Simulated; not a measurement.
Records of electronic-structure calculations.

**Ta(110) slab, 5 layers: relaxing the cell for a phonon run**

The cell holds 5 atoms: 5 Ta. Cell: a = 2.837 Å, b = 2.837 Å, c = 42.468 Å, α = 90.0°, β = 90.0°, γ = 70.7°. Vacuum lies along c.

```yaml
method: DFT PBE, scalar-relativistic, plane waves, PAW
program: unnamed code
settings_of_one_run: cutoff 420 eV, 16×16×1 k-mesh, Methfessel-Paxton occupations, smearing width 0.2 eV
cost: 3 runs, 5 min in all on 8 threads of Arm Neoverse N1, shared host (the runs of this entry)
notes: Values taken over the cell’s volume include its vacuum. The program’s warnings: xc potential rough in thin density. Spin-orbit coupling is left out, which can matter for the heavy elements here. The starting cell was built on a prototype and not taken from a measurement.
space_group_after_relaxation_within_0p01_a: Cmmm
lattice_constant_a: 2.837 Å
lattice_constant_b: 2.837 Å
area_per_atom: 1.52 Å²
```

The largest force component left is 0.017 meV/Å, within the tolerances set. The relaxation keeps the symmetry of its start, so it says nothing on stability against lower symmetry.

[Logs are printed without paths, hosts, clocks, repeated set-up lines and the standing remarks that a program may print on its own settings, such as how far it seeks lower states.]

[Hosts, paths, dates, database ids (printed as entryN), source tags and the programs' standing remarks are cut or masked in the printed files.]
